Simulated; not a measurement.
Entries from a set of simulations; values are calculated unless marked as measured.

```
! title: Lattice dynamics of Mg2SO (built on the sites of a database entry of MgO)
! method: DFT PBE, scalar-relativistic, plane waves, norm-conserving pseudopotentials
! program: unnamed code
! settings of one run: cutoff 1240 eV, 9×9×4 k-mesh, fixed occupations
! cost: 1 run, 38 min in all on 4 threads of Arm Neoverse N1, shared host (the runs of this entry)
! notes: The structure was built from a prototype and need not be the compound’s stable phase. The program’s warnings: field response mesh resolution. With the field response the log warns that the k mesh is coarse for the force constants too, so the frequencies may not be converged. The starting cell was built on a prototype and not taken from a measurement, so the phase need not exist. With the macroscopic field of the longitudinal modes the top of the zone-centre spectrum lies at 603 cm⁻¹, against 515 cm⁻¹ without it. Averaged over orientations, the strongest Raman line at 532 nm and 300 K is at 383 cm⁻¹, among the modes without the field; [rest of the remark cut]
! space group (within 0.01 Å): P3m1
! volume per atom: 17.3 Å³
! gap on the k-mesh: 1.54 eV
! highest optical mode at the zone centre (no LO-TO term): 515 cm⁻¹
! top of the zone-centre spectrum with the field: 603 cm⁻¹
! lowest optical zone-centre mode: 125 cm⁻¹
! mean high-frequency dielectric constant: 3.84
! mean static dielectric constant: 8.13
! largest Born charge (third of the trace): 2.09 e
! imaginary modes at Γ (the only wavevector solved): none
CELL_PARAMETERS angstrom
3.65464 0.00000 0.00000
-1.82732 3.16501 0.00000
0.00000 0.00000 5.97609
ATOMIC_POSITIONS crystal
Mg 0.33333 0.66667 0.97383
Mg 0.66667 0.33333 0.55951
S 0.33333 0.66667 0.38608
O 0.66667 0.33333 0.88978
```

[Logs are printed without paths, hosts, clocks, repeated set-up lines and the standing remarks that a program may print on its own settings, such as how far it seeks lower states.]

[Hosts, paths, dates, database ids (printed as entryN), source tags and the programs' standing remarks are cut or masked in the printed files.]
